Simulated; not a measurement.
## One crystal, many levels of theory: In5GaAsP5 (zincblende [001] superlattice)

What gap does each level of theory give for In5GaAsP5 (zincblende [001] superlattice), and in what time?

Method: density functionals, hybrids and G0W0, plane waves, PAW.

### Step 1. Set-up

The cell holds 12 atoms: 5 In, 5 P, 1 Ga and 1 As. Cell: a = 4.133 Å, b = 4.125 Å, c = 17.537 Å, α = 90.0°, β = 90.0°, γ = 90.0°. It derives from InP. Regions: InP, 10 atoms (5 In and 5 P); GaAs, 2 atoms (1 Ga and 1 As). The structure's axis is c.

The structure was relaxed with PBEsol. The runs that relaxed it are not among those shown.

The logs state that the PAW files were generated under PBE.

### Step 2. PBEsol on the 6×6×2 mesh

Levels along a band path and on the mesh show where this functional puts the band edges.

This step: DFT, PBEsol, plane waves, PAW; PAW set soft_1.

Contents of input.yaml:

```yaml
crystal:
  lattice:
    - [4.1332598782, 0.0, 0.0]
    - [0.0, 4.1253048562, 0.0]
    - [0.0, 0.0, 17.5367592594]
  atoms:
    - { symbol: In, position: [0.0, 0.0, 0.0409443277] }
    - { symbol: P, position: [0.5, 0.0, 0.1251862792] }
    - { symbol: In, position: [0.5, 0.5, 0.2098120849] }
    - { symbol: P, position: [0.0, 0.5, 0.2940255058] }
    - { symbol: In, position: [0.0, 0.0, 0.378538387] }
    - { symbol: P, position: [0.5, 0.0, 0.4627472475] }
    - { symbol: In, position: [0.5, 0.5, 0.5472457918] }
    - { symbol: P, position: [0.0, 0.5, 0.6314348115] }
    - { symbol: In, position: [0.0, 0.0, 0.7158660317] }
    - { symbol: P, position: [0.5, 0.0, 0.8007035066] }
    - { symbol: Ga, position: [0.5, 0.5, 0.8727902691] }
    - { symbol: As, position: [0.0, 0.5, 0.9499982473] }
kpoints:
  mp_grid: { grid: [6, 6, 2] }
  band_path:
    path:
      - [[0.0, 0.0, 0.0], [0.5, 0.0, 0.0], [0.5, 0.5, 0.0], [0.0, 0.5, 0.0], [0.0, 0.0, 0.0], [0.0, 0.0, 0.5], [0.5, 0.0, 0.5], [0.5, 0.5, 0.5], [0.0, 0.5, 0.5], [0.0, 0.0, 0.5]]
      - [[0.5, 0.0, 0.0], [0.5, 0.0, 0.5]]
      - [[0.0, 0.5, 0.0], [0.0, 0.5, 0.5]]
      - [[0.5, 0.5, 0.0], [0.5, 0.5, 0.5]]
    npoints: 10
hamiltonian:
  xc: pbesol
  pseudopotentials: { kind: paw, paw: { folder: soft_1 }, xc_functional: pbe }
scf:
  occupations: { method: fermi_dirac, width: 0.02 }
  n_extra_bands: 8
output:
  eigenvalues: true
  write_density: true
  write_potential: true
  elf: true
  volumetric_format: npy
```

Run with:

```sh
$ dft run input.yaml --threads 3 --pin off --max-ram 92160MiB --backend cuda --events-out ev --progress --plain --runs-dir out --devices 1 --max-vram 13GiB
```

Numbers of over 12 decimals in the logs are rounded to 6 here.

What it wrote:

```text
scf.n_extra_bands = 8 over 59 filled bands (N_el = 118.0): the run solves 67 bands
GPUs: using 1 of 1 available (devices: 1).
Engine: dft, x86_64-unknown-linux-gnu
Pseudopotentials: kind: paw
Pseudopotential: In, paw, valence charge 13, recommended cutoff 420 eV (normal), soft_1/In.paw
Pseudopotential: P, paw, valence charge 5, recommended cutoff 420 eV (normal), soft_1/P.paw
Pseudopotential: Ga, paw, valence charge 13, recommended cutoff 420 eV (normal), soft_1/Ga.paw
Pseudopotential: As, paw, valence charge 15, recommended cutoff 420 eV (normal), soft_1/As.paw
Functional definition: PBEsol
  exchange = pbesol_x
  correlation = pbesol_c
device memory: the entry about to start is reckoned to put 6.0 GiB on a device that reports 48.1 GiB free (of which the cap on the GPU budget leaves the run 13.0 GiB)
GPU FFT provider: cuFFT
GPU libraries: cuBLAS 13.8.2, cuFFT 12.4.0, cuSOLVER 12.3.4
Crystal: 12 atoms, lattice volume = 299.019 Å³
Basis set: ecut = 420 eV, 5803 PW (Γ)
Bands: 67, of which v1, the nominal top of the filled ones, is band 59 counted from 1 (58 counted from 0)
Symmetry: 4 space group operations
Space group: Pmm2 (ITA 25), of the structure as read, at distance tolerance 6.7e-5 Å
k-points: 32 of 72
Non-local potential: In, projectors of the file, l = 0: 2, l = 1: 2, l = 2: 2, l = 3: 1
Non-local potential: P, projectors of the file, l = 0: 2, l = 1: 2, l = 2: 1
Non-local potential: Ga, projectors of the file, l = 0: 2, l = 1: 2, l = 2: 3, l = 3: 1
Non-local potential: As, projectors of the file, l = 0: 2, l = 1: 2, l = 2: 3, l = 3: 1
PAW form: soft (Blöchl's): semilocal exchange-correlation on the pseudo side does not see the compensation charge
PAW frozen core: In, regenerated for the run's functional, and the local potential with it (the file was generated under x = pbe(κ = 0.804, μ = 0.219515), c = pbe(β = 0.066725))
PAW frozen core: P, regenerated for the run's functional, and the local potential with it (the file was generated under x = pbe(κ = 0.804, μ = 0.219515), c = pbe(β = 0.066725))
PAW frozen core: Ga, regenerated for the run's functional, and the local potential with it (the file was generated under x = pbe(κ = 0.804, μ = 0.219515), c = pbe(β = 0.066725))
PAW frozen core: As, regenerated for the run's functional, and the local potential with it (the file was generated under x = pbe(κ = 0.804, μ = 0.219515), c = pbe(β = 0.066725))
PAW one-centre angular grid: In, 590 points (default); XC on 64 Gauss nodes
PAW one-centre angular grid: P, 110 points (default); XC on 64 Gauss nodes
PAW one-centre angular grid: Ga, 590 points (default); XC on 64 Gauss nodes
PAW one-centre angular grid: As, 590 points (default); XC on 64 Gauss nodes
Initial density: superposition of atomic densities (chi_scale 0.1, normalization cell, long waves kept (reshape's long-wave potential 0.66 eV rms))
Initial wavefunctions: pseudopotential atomic-orbital guess
GPU buffer pool allocated for 108000 grid points (all kernels)
GPU transforms: local potential and band sums: pruned to the plane-wave sphere, on 27×27×120
Functional: x = pbesol(κ = 0.804, μ = 0.123457), c = pbesol(β = 0.046)
SCF iter   1: F=—  HF=-39888.045773 eV  |F-HF|=—  |Δ(HF+E_count)|=         —  Δρ=3.46e-2  dr2=7.67e0  ethr=3.10e-3  ⟨swp⟩=9.1  Hψ=10374  notcnv=0
preconditioner: auto → Resta (q_TF=auto, 2.337 Å⁻¹)  ε∞=4.2  [insulator: Δε(μ)=0.444 eV  Ē_g=12.487 eV  σ=0.020 eV  W_gap=0.87  n_scr=68 (ndim 8)  ℏωp=22.3 eV  f_vac=0.000  D(μ)=1.26/eV (n_scr^D=4)  ε∞_Penn≈4.2]
SCF iter   2: F=—  HF=-39886.620234 eV  |F-HF|=—  |Δ(HF+E_count)|=    1.43e0  Δρ=1.93e-2  dr2=9.96e-1  ethr=3.10e-3  ⟨swp⟩=3.5  Hψ=3406  notcnv=0  defer=84
SCF iter   3: F=—  HF=-39886.445913 eV  |F-HF|=—  |Δ(HF+E_count)|=   1.74e-1  Δρ=7.26e-3  dr2=1.97e-1  ethr=8.44e-4  ⟨swp⟩=2.5  Hψ=4441  notcnv=0  defer=86
SCF iter   4: F=—  HF=-39886.424167 eV  |F-HF|=—  |Δ(HF+E_count)|=   2.17e-2  Δρ=1.98e-3  dr2=1.81e-2  ethr=1.67e-4  ⟨swp⟩=3.8  Hψ=4333  notcnv=0  defer=87
SCF iter   5: F=—  HF=-39886.421431 eV  |F-HF|=—  |Δ(HF+E_count)|=   2.74e-3  Δρ=9.06e-4  dr2=2.80e-3  ethr=1.53e-5  ⟨swp⟩=2.8  Hψ=4393  notcnv=0  defer=87
SCF iter   6: F=—  HF=-39886.422549 eV  |F-HF|=—  |Δ(HF+E_count)|=   1.12e-3  Δρ=3.56e-4  dr2=5.64e-4  ethr=2.37e-6  ⟨swp⟩=2.0  Hψ=3912  notcnv=0  defer=87
SCF iter   7: F=—  HF=-39886.422980 eV  |F-HF|=—  |Δ(HF+E_count)|=   4.31e-4  Δρ=1.11e-4  dr2=3.87e-5  ethr=4.78e-7  ⟨swp⟩=2.0  Hψ=3943  notcnv=0  defer=87
SCF iter   8: F=—  HF=-39886.423248 eV  |F-HF|=—  |Δ(HF+E_count)|=   2.69e-4  Δρ=3.25e-5  dr2=2.93e-6  ethr=3.28e-8  ⟨swp⟩=2.2  Hψ=4011  notcnv=0  defer=87
SCF iter   9: F=—  HF=-39886.423253 eV  |F-HF|=—  |Δ(HF+E_count)|=   4.57e-6  Δρ=1.11e-5  dr2=5.02e-7  ethr=2.49e-9  ⟨swp⟩=2.3  Hψ=3954  notcnv=0  defer=87
SCF iter  10: F=—  HF=-39886.423253 eV  |F-HF|=—  |Δ(HF+E_count)|=   3.90e-7  Δρ=2.98e-6  dr2=1.13e-7  ethr=8.47e-11  ⟨swp⟩=14.7  Hψ=9329  notcnv=0
SCF iter  11: F=-39886.423253 eV  HF=-39886.423253 eV  |F-HF|=2.76e-9  |Δ(HF+E_count)|=   2.83e-8  Δρ=1.25e-6  dr2=1.09e-8  ethr=8.47e-11  ⟨swp⟩=3.0  Hψ=4381  notcnv=0
SCF 1 converged in 11 iterations: F = -39886.423253 eV  dr2 = 1.09e-8
[...]
device memory: the entry about to start is reckoned to put 5.1 GiB on a device that reports 52.6 GiB free (of which the cap on the GPU budget leaves the run 13.0 GiB)
NSCF: frozen V_eff on 124 k-points
SCF converged after 11 iterations
Free energy (F): -39886.423253 eV
Harris-Foulkes:  -39886.423253 eV  (|F-HF|=2.76e-9)
Internal energy: -39886.423253 eV  (E = F + TS)
E sigma→0 (E₀):  -39886.423253 eV
Entropy (-TS):   -0.000000 eV (-0.000 meV/atom)
Fermi energy:    7.252732 eV
--- Per-component energies (eV) ---
  E_band       = -604.213954
  E_kinetic    = 1647.086192
  E_local      = -11927.598447  (includes V_loc(G=0)·N_el)
  E_nonlocal   = 1321.346184
  E_hartree    = 5593.081873
  E_xc         = -1199.698707
  E_vxc        = -880.520710  (∫ρ·V_xc dr)
  E_paw        = -27332.964226  (= ΣΔE_a)
  E_vpaw       = -1950.690766  (= ΣTr[D̂ρ^β])
  E_aug_tail   = 0.000477  (compensation charges beyond the density's cutoff)
  E_ewald      = -7990.916007
  E_core_change = 3.239407  (= ΣΔE_core)
  E_smearing   = -0.000000  (= −TS)
  E_closure    = -0.000000  (closes the sum)
  Σ components = -39886.423253   (vs F -39886.423253, Δ=0.00e0)
--- Band table (eV; the first three rows and the last of 32) ---
  k-point 0: bands = [... 55 lower, 6.3041, 6.9289, 6.9715, 7.0383, 7.4660, 8.5103, 8.6429, 8.8408, ... 4 higher]
  k-point 1: bands = [... 55 lower, 6.6495, 6.6556, 6.7507, 6.8721, 8.2586, 8.4286, 8.6773, 8.7079, ... 4 higher]
  k-point 2: bands = [... 55 lower, 6.2141, 6.2990, 6.4404, 6.8667, 8.6461, 8.8626, 9.0428, 9.2019, ... 4 higher]
  k-point 31: bands = [... 55 lower, 4.3937, 4.4082, 4.4880, 4.5380, 8.8912, 8.9939, 9.0319, 9.1716, ... 4 higher]
```

Elapsed: 13 s, on 1 × NVIDIA H100 80GB HBM3 (shared by 6 runs) with 3 threads of AMD EPYC 7R13 (Zen 3), shared host; peak memory 1.2 GiB; 13 s of CPU time.

Numbers from this step:

```yaml
filled_bands: 59
gap: 0.4278 eV
valence_top_at: Γ
conduction_bottom_at: Γ
least_direct_gap: 0.4278 eV
```

Over mesh and path the gap is 0.428 eV, direct, at k = Γ.

### Step 3. PBEsol+SOC on the 6×6×2 mesh

This run has two-component orbitals with spin-orbit coupling.

This step: DFT, PBEsol with spin-orbit coupling, plane waves, PAW; PAW set soft_1.

input.yaml, the sections that differ from step 2:

```yaml
kpoints:
  mp_grid: { grid: [6, 6, 2] }
  band_path:
    path:
      - [0.0, 0.0, 0.0]
      - [0.5, 0.0, 0.0]
      - [0.5, 0.5, 0.0]
      - [0.0, 0.5, 0.0]
      - [0.0, 0.0, 0.5]
      - [0.5, 0.0, 0.5]
      - [0.5, 0.5, 0.5]
      - [0.0, 0.5, 0.5]
    npoints: 1
hamiltonian:
  xc: pbesol
  pseudopotentials: { kind: paw_fr, paw: { folder: soft_1 }, xc_functional: pbe }
scf:
  occupations: { method: fermi_dirac, width: 0.02 }
  n_extra_bands: 16
magnetization:
  noncollinear: true
  spin_orbit: true
# crystal, output: as in step 2
```

What it wrote:

```text
[...]
GPUs: using 1 of 1 available (devices: 1).
[...]
non-collinear run that drives no moment, with spin-orbit: no starting moment large enough to seed its density (crystal.atoms[].spin), no starting occupations that ask for one, no magnetisation constraint and no magnetic field, so the semilocal B_xc is pinned to zero
[...]
GPU FFT provider: cuFFT
GPU libraries: cuBLAS 13.8.2, cuFFT 12.4.0, cuSOLVER 12.3.4
Crystal: 12 atoms, lattice volume = 299.019 Å³
Basis set: ecut = 420 eV, 5803 PW (Γ)
Bands: 134, of which v1, the nominal top of the filled ones, is band 118 counted from 1 (117 counted from 0)
Symmetry: 4 space group operations + 4 with time reversal
[...]
k-points: 32 of 72
Projection manifold: j_resolved (fully-relativistic pseudo-atomic orbitals)
[...]
GPU buffer pool allocated for 108000 grid points (all kernels)
[...]
site 7: m = (+0.0000, +0.0000, +0.0000) μB, |m| = 0.0000 μB  (R = 1.05 Å)
  site 8: m = (+0.0000, +0.0000, +0.0000) μB, |m| = 0.0000 μB  (R = 1.05 Å)
  site 9: m = (+0.0000, +0.0000, +0.0000) μB, |m| = 0.0000 μB  (R = 1.00 Å)
  site 10: m = (+0.0000, +0.0000, +0.0000) μB, |m| = 0.0000 μB  (R = 1.00 Å)
  site 11: m = (+0.0000, +0.0000, +0.0000) μB, |m| = 0.0000 μB  (R = 1.02 Å)
Free energy (F): -39896.021657 eV
[...]
Internal energy: -39896.021656 eV  (E = F + TS)
E sigma→0 (E₀):  -39896.021656 eV
Entropy (-TS):   -0.000001 eV (-0.000 meV/atom)
Fermi energy:    7.267739 eV
[...]
--- Band table (eV; the first three rows and the last of 32) ---
  k-point 0: bands = [... 114 lower, 6.9953, 6.9953, 7.0679, 7.0679, 7.4670, 7.4670, 8.5091, 8.5091, ... 12 higher]
  k-point 1: bands = [... 114 lower, 6.7556, 6.7556, 6.8796, 6.8796, 8.2570, 8.2570, 8.4283, 8.4283, ... 12 higher]
  k-point 2: bands = [... 114 lower, 6.3986, 6.4712, 6.8605, 6.8765, 8.6385, 8.6489, 8.8504, 8.8699, ... 12 higher]
  k-point 31: bands = [... 114 lower, 4.5010, 4.5010, 4.5442, 4.5442, 8.8838, 8.8838, 8.9956, 8.9956, ... 12 higher]
[key lines of the parts left out:]
SCF converged after 11 iterations
Magnetization: |M| = 0.0000 μB,  M = (+0.0000, +0.0000, +0.0000) μB
```

Wall time 14 s (1 × NVIDIA H100 80GB HBM3 (shared by 6 runs) with 3 threads); peak memory 2.1 GiB; 19 s of CPU time.

This step gave:

```yaml
gap: 0.3991 eV
valence_top_at: Γ
conduction_bottom_at: Γ
least_direct_gap: 0.3991 eV
```

Over mesh and listed points the gap is 0.399 eV, direct, at k = Γ. PBEsol+SOC against PBEsol: 0.399 − 0.428 = −0.029 eV, with the same mesh, set of files (read in its fully relativistic form for the spin-orbit run) and cutoff, and both edges at the same k points. The spin-orbit run sees mesh and listed points alone, so its gap is an upper bound: the coupling can move an edge off these points, the more so as this crystal has no centre of inversion, and the change over the zone, its sign included where it is small, is not known.

### Step 4. HSE06 on the 4×4×2 mesh

HSE06 mixes in a quarter of exact exchange at short range.

This step: DFT, HSE06, plane waves, PAW; PAW set soft_1.

input.yaml, as its differences from that of step 3:

```diff
@@ -19,3 +19,3 @@
 kpoints:
-  mp_grid: { grid: [6, 6, 2] }
+  mp_grid: { grid: [4, 4, 2] }
   band_path:
@@ -32,10 +32,7 @@
 hamiltonian:
-  xc: pbesol
-  pseudopotentials: { kind: paw_fr, paw: { folder: soft_1 }, xc_functional: pbe }
+  xc: hse06
+  pseudopotentials: { kind: paw, paw: { folder: soft_1 } }
 scf:
-  occupations: { method: fermi_dirac, width: 0.02 }
-  n_extra_bands: 16
-magnetization:
-  noncollinear: true
-  spin_orbit: true
+  occupations: { method: fixed }
+  n_extra_bands: 8
 output:
```

What it wrote:

```text
[...]
GPUs: using 1 of 1 available (devices: 1).
[...]
davidson cushion auto → on  (no smearing: the cushion is to keep the highest requested band from converging to the state above it; pin scf.eigensolver.cushion to override)
[...]
GPU FFT provider: cuFFT
GPU libraries: cuBLAS 13.8.2, cuFFT 12.4.0, cuSOLVER 12.3.4
Crystal: 12 atoms, lattice volume = 299.019 Å³
Basis set: ecut = 420 eV, 5803 PW (Γ)
[...]
E sigma→0 (E₀):  -40434.253345 eV
Fermi energy:    6.740568 eV
[...]
--- Band table (eV; the first three rows and the last of 18) ---
  k-point 0: bands = [... 55 lower, 5.9620, 6.6465, 6.6632, 6.7406, 8.0496, 8.9544, 9.1353, 9.3046, ... 4 higher]
  k-point 1: bands = [... 55 lower, 6.3175, 6.3276, 6.4380, 6.5772, 8.7239, 8.9045, 9.1277, 9.1710, ... 4 higher]
  k-point 2: bands = [... 55 lower, 5.8636, 5.9086, 6.0241, 6.3939, 9.0643, 9.3372, 9.5902, 9.7960, ... 4 higher]
  k-point 17: bands = [... 55 lower, 3.8949, 3.9157, 4.0257, 4.0566, 9.3300, 9.4288, 9.4699, 9.6171, ... 4 higher]
[key lines of the parts left out:]
Free energy (F): -40434.253345 eV
```

It took 67 s on 1 × NVIDIA H100 80GB HBM3 (shared by 6 runs) with 3 threads; peak memory 1.9 GiB; 1.8 min of CPU time.

Numbers from this step:

| Property | Result |
| --- | --- |
| gap | 1.309 eV |
| valence top at | Γ |
| conduction bottom at | Γ |
| least direct gap | 1.309 eV |
| exact-exchange fraction | 0.25 |

Over mesh and listed points the gap is 1.309 eV, direct, at k = Γ. HSE06 against PBEsol: 1.309 − 0.428 = +0.881 eV. The runs also differ in mesh (6×6×2 and 4×4×2), so how much of this comes from the functional alone is not known. The program's warnings for this run: metallic iterate.

### Step 5. G0W0@PBEsol, 4×4×2 mesh, 1247 empty bands, screening to 150 eV, PAW set soft_1 files

G0W0 replaces the xc potential by a self-energy built once from the orbitals of the start. Levels are corrected in the window of bands that the input names, at points of the mesh.

This step: G0W0 on PBEsol, plane waves, PAW; PAW set soft_1.

input.yaml, as its differences from that of step 4:

```diff
@@ -20,24 +20,12 @@
   mp_grid: { grid: [4, 4, 2] }
-  band_path:
-    path:
-      - [0.0, 0.0, 0.0]
-      - [0.5, 0.0, 0.0]
-      - [0.5, 0.5, 0.0]
-      - [0.0, 0.5, 0.0]
-      - [0.0, 0.0, 0.5]
-      - [0.5, 0.0, 0.5]
-      - [0.5, 0.5, 0.5]
-      - [0.0, 0.5, 0.5]
-    npoints: 1
 hamiltonian:
-  xc: hse06
-  pseudopotentials: { kind: paw, paw: { folder: soft_1 } }
+  xc: pbesol
+  pseudopotentials: { kind: paw, paw: { folder: soft_1 }, xc_functional: pbe }
 scf:
   occupations: { method: fixed }
-  n_extra_bands: 8
-output:
-  eigenvalues: true
-  write_density: true
-  write_potential: true
-  elf: true
-  volumetric_format: npy
+gw:
+  n_empty_bands: 1247
+  ecut_chi: 150.0
+  qp_bands: [v4, c4]
+  qp_kpoints: band_edges
+  screening: { model: contour_deformation }
```

What it wrote:

```text
GPUs: using 1 of 1 available (devices: 1).
[...]
GPU FFT provider: cuFFT
GPU libraries: cuBLAS 13.8.2, cuFFT 12.4.0, cuSOLVER 12.3.4
Crystal: 12 atoms, lattice volume = 299.019 Å³
Basis set: ecut = 420 eV, 5803 PW (Γ)
Bands: 71, of which v1, the nominal top of the filled ones, is band 59 counted from 1 (58 counted from 0)
Symmetry: 4 space group operations
[...]
k-points: 18 of 32
[...]
0    63      8.8441    -6.7994    -3.9072   -10.7485  0.7589     8.8861     8.8860  root
[...]
17    60      8.8974    -6.9427    -3.7899   -10.7487  0.7595     8.9136     8.9136  root
    17    61      8.9961    -6.8039    -3.8146   -10.6244  0.7590     9.0020     9.0020  root
    17    62      9.0347    -6.8582    -3.8213   -10.6871  0.7588     9.0422     9.0422  root
    17    63      9.1772    -6.7435    -3.8464   -10.5868  0.7587     9.1741     9.1741  root
[key lines of the parts left out:]
SCF converged after 11 iterations
Free energy (F): -39886.211975 eV
Fermi energy:    7.053670 eV
```

It took 2.7 min on 1 × NVIDIA H100 80GB HBM3 (shared by 6 runs) with 3 threads; peak memory 8.1 GiB; 4.7 min of CPU time.

Numbers from this step:

```
bands summed                                    : 1306
RPA ε∞ on this mesh (eigenvalues)               : 32.55, 43.52, 56.33
plane waves in the screening matrix             : 1215
G0W0 gap over the corrected points              : 0.9947 eV
k of the valence top                            : 0, 0, 0
k of the conduction bottom                      : 0, 0, 0
starting gap on the mesh                        : 0.4206 eV
Z at the valence top                            : 0.7345
Z at the conduction bottom                      : 0.7550
least direct G0W0 gap over the corrected points : 0.9947 eV
```

Over 12 of 18 irreducible mesh points the G0W0 gap is 0.995 eV, direct, at k = Γ. The PBEsol gap of this run on the mesh is 0.421 eV. The two states that bound the G0W0 gap lie that far apart at the start, so the correction of the gap is 0.995 − 0.421 = +0.574 eV. The program's warnings for this run: metallic iterate.

[end of part 1 of 2]

[Paths, hosts, dates, memory and timing lines, banners, echoed tables and standing remarks are left out of the program output.]

[Logs are printed without paths, hosts, clocks, repeated set-up lines and the standing remarks that a program may print on its own settings, such as how far it seeks lower states.]

[Runs of the session that timed out or met a known fault of the program may be left out.]

[Cells called generated may have been cut or substituted from an entry of the Crystallography Open Database or the Materials Project.]

[Hosts, paths, dates, database ids (printed as entryN), source tags and the programs' standing remarks are cut or masked in the printed files.]

[Where an RPA ε∞ is given, it is that of the G0W0 mesh and is not shown converged in it. Names of k-points follow the symmetry that the program found, which can be lower than the space group named. Band edges on a path are those of the sampled points; other points can move an edge, and change direct to indirect where valleys lie close.]

[Hybrid gaps are those of their k-mesh and are not shown converged in it.]
